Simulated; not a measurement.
Records of electronic-structure calculations.

## Core levels around V_B-H2 in BN (F-43m)

The cell holds 65 atoms: 31 B, 32 N and 2 H. Its edges and angles: a = 7.220 Å, b = 7.220 Å, c = 7.220 Å, α = 90.0°, β = 90.0°, γ = 90.0°. It derives from BN (space group F-43m). Nearest the centre at fractional (0.500, 0.500, 0.500): H64 at 0.73 Å, H65 at 0.73 Å, N46 at 1.69 Å, N53 at 1.70 Å, N8 at 1.70 Å, N31 at 1.70 Å, B42 at 2.53 Å, B50 at 2.53 Å.

* method: plane-wave PAW DFT, r2SCAN; core-level binding energies by total-energy differences with a full core hole, atom by atom
* program: unnamed code
* settings: cutoff 500 eV, 1×1×1 k-mesh, smearing width 0.01 eV, host energy dense -272.003 eV/atom, host miss at planned k 0.0414025 eV/atom, planned k 1x1x1 Gamma-centred, labelled N_a: 62, B_b: 0, N_c: 45, B_d: 41, B_e: 33, N_f: 13, B_g: 40, PAW set soft 2, cell from the host's, relaxed in a run of its own
* cost: 1 run, 2.9 min in all on 4 threads of Arm Neoverse V1, shared host (the runs of this entry)
* notes: In doubt: the core-hole state may not be the lowest, which bears on core levels. The run is spin-polarised, with a total moment of 1.00 μB a cell (absolute 1.23). One k-point samples the zone, so gaps and level spacings can miss the band edges. The program’s warnings: locked moment state unchecked and stability check not made. Keep in mind: sampling at the zone centre alone can move energies of charged and open-shell states by tenths of an eV or more in cells of this size; the images are only 7.2 Å apart; r2SCAN makes the gap too small and tends to spread out bound carriers.
* shift of N 1s on N46, 1.7 Å from the centre: -1.79 eV
* shift of B 1s on B42, 2.5 Å from the centre: -0.34 eV
* shift of B 1s on B34, 2.6 Å from the centre: -0.07 eV
* shift of B 1s on B41, 3.6 Å from the centre: -0.06 eV

The largest shift is -1.79 eV, on N46: a lower binding energy, as for an atom that has gained charge or whose hole is screened by the defect's electrons. Total-energy differences hold the final-state screening. The far atom is only some ångströms off, so it stands for the bulk roughly; holes see their images.

[Hosts, paths, dates, database ids (printed as entryN), source tags and the programs' standing remarks are cut or masked in the printed files.]
